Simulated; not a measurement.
## blue phosphorene bilayer, AA: gap against applied field, fitted and tested on a withheld row

System: blue phosphorene bilayer, AA, 4 P in the cell. Cell as run: a = 3.221, b = 3.221, c = 23.609 Å, angles 90.0, 90.0, 120.0°, 4 atoms. From the study “Blue phosphorene bilayer (AA) in a perpendicular field”.

Method: plane-wave DFT, LDA, built-in PAW; response to a field along the normal, atoms held. Semilocal functionals give gaps that are too small, and excitons are not included.

The smaller of the gaps on the path and on the k-mesh, counted as 0 under 0.03 eV.

Results; the value marked ? is withheld:

```
applied field (V/Å)  gap (eV)
               -0.3    0.7798
               -0.1         ?
                  0    0.7939
                0.1    0.7923
                0.5    0.7556
```

Q: What gap should the row at applied field = -0.1 V/Å hold? Fit a suitable law to the other rows.

**Law.** A field shifts band edges to first order where they sit on different layers and to second order through mixing, so the gap is fitted as a parabola in the field. In symbols, E_g = c0 + c1 F + c2 F², with gap in eV.

**Fit.** Least squares on 4 rows gives c0 = 0.793841, c1 = 5.4826e-4 and c2 = -0.154083.

```
applied field (V/Å)  computed      fit  computed − fit
               -0.3    0.7798  0.77981        -0.00001
                  0    0.7939  0.79384         0.00006
                0.1    0.7923  0.79235        -0.00005
                0.5    0.7556  0.75559         0.00001
```

The linear term is 5.5e-4 eV per V/Å and the quadratic one -0.154 eV per (V/Å)².

**Prediction.** At applied field = -0.1 V/Å the law predicts 0.79225 eV. The computed value is 0.7923 eV, within one unit of its last digit of the prediction. The row lies between fitted rows, so this is an interpolation.

Wall times in the study that this comes from, which may hold more runs than are used here (LDA, P, 4 atoms, k-mesh 18×18×1, cutoff 420 eV), all on 2 threads of Arm Neoverse N1, shared host:

| run | runs | wall time |
| --- | --- | --- |
| SCF, bands and DOS | 2 | 48 to 54 s each |
| SCF and bands | 3 | 21 to 26 s each |

[Logs are printed without paths, hosts, clocks, repeated set-up lines and the standing remarks that a program may print on its own settings, such as how far it seeks lower states.]

[Hosts, paths, dates, database ids (printed as entryN), source tags and the programs' standing remarks are cut or masked in the printed files.]

[Maps of the electrostatic potential energy from the program leave out the sawtooth potential of an applied field or a dipole correction, so their vacuum need not be flat; planar profiles and work functions include it.]
